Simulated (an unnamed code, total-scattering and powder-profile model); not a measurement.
# One structure, several PDFs: MgCo2Sb2

Space group I4/mmm (no. 139), a = 4.2758 Å, c = 10.6920 Å.

```csv
site,atom,x,y,z
4e,Sb,0,0,0.3675
4d,Co,1/2,0,1/4
2a,Mg,0,0,0
```

The structure is made up (other elements in a known structure type) and was relaxed with DFT (PBE) in that symmetry; it need not be stable.

Simulated PDF in the usual small-box form: Gaussian pair peaks weighted by bi bj/⟨b⟩² (atomic numbers for X-rays), the baseline −4πρ₀r, resolution damping and a Fourier cut at Qmax. Base settings: X-ray weights (bi = Z), Uiso Sb 0.0095, Co 0.0119, Mg 0.0157 Å², Qmax 20 Å⁻¹, Qdamp 0.04 Å⁻¹, Qbroad 0.017 Å⁻¹, δ₂ 2.5 Å², r up to 10.0 Å.

Maxima of clear prominence from the shortest distance on (24 at most), r in Å (G in Å⁻²): 2.48 (3.8), 2.90 (-0.1), 3.33 (-0.1), 3.93 (0.8), 4.27 (0.8), 4.99 (2.4), 6.16 (4.4), 6.82 (1.0), 8.09 (-0.5), 8.66 (5.5), 9.62 (0.4).

Change: the Sb site 1 moved by 0.1348 Å.

Maxima: 2.55 (4.8), 3.28 (0.1), 4.22 (2.8), 4.98 (3.4), 6.14 (5.7), 6.62 (0.2), 7.29 (-0.2), 7.87 (-1.1), 8.61 (5.5), 9.55 (1.5). Against the base, the maximum nearest 2.48 Å goes from 3.8 to 4.8 Å⁻² (shells may merge or split there), the r.m.s. of G beyond 7.0 Å goes from 1.91 to 1.87 and the largest change of G is +2.6 Å⁻², at 2.6 Å. Distances to the moved atoms change, so their peaks shift or split.

Measured cost: 81 s on 4 threads of Arm Neoverse V2, shared host (unnamed code, cell relaxation, PBE, spin-polarised, MgCo2Sb2, 5 atoms, k-mesh 9×9×9, cutoff 420 eV).

[Logs are printed without paths, hosts, clocks, repeated set-up lines and the standing remarks that a program may print on its own settings, such as how far it seeks lower states.]

[A formula made up here can match a known compound.]
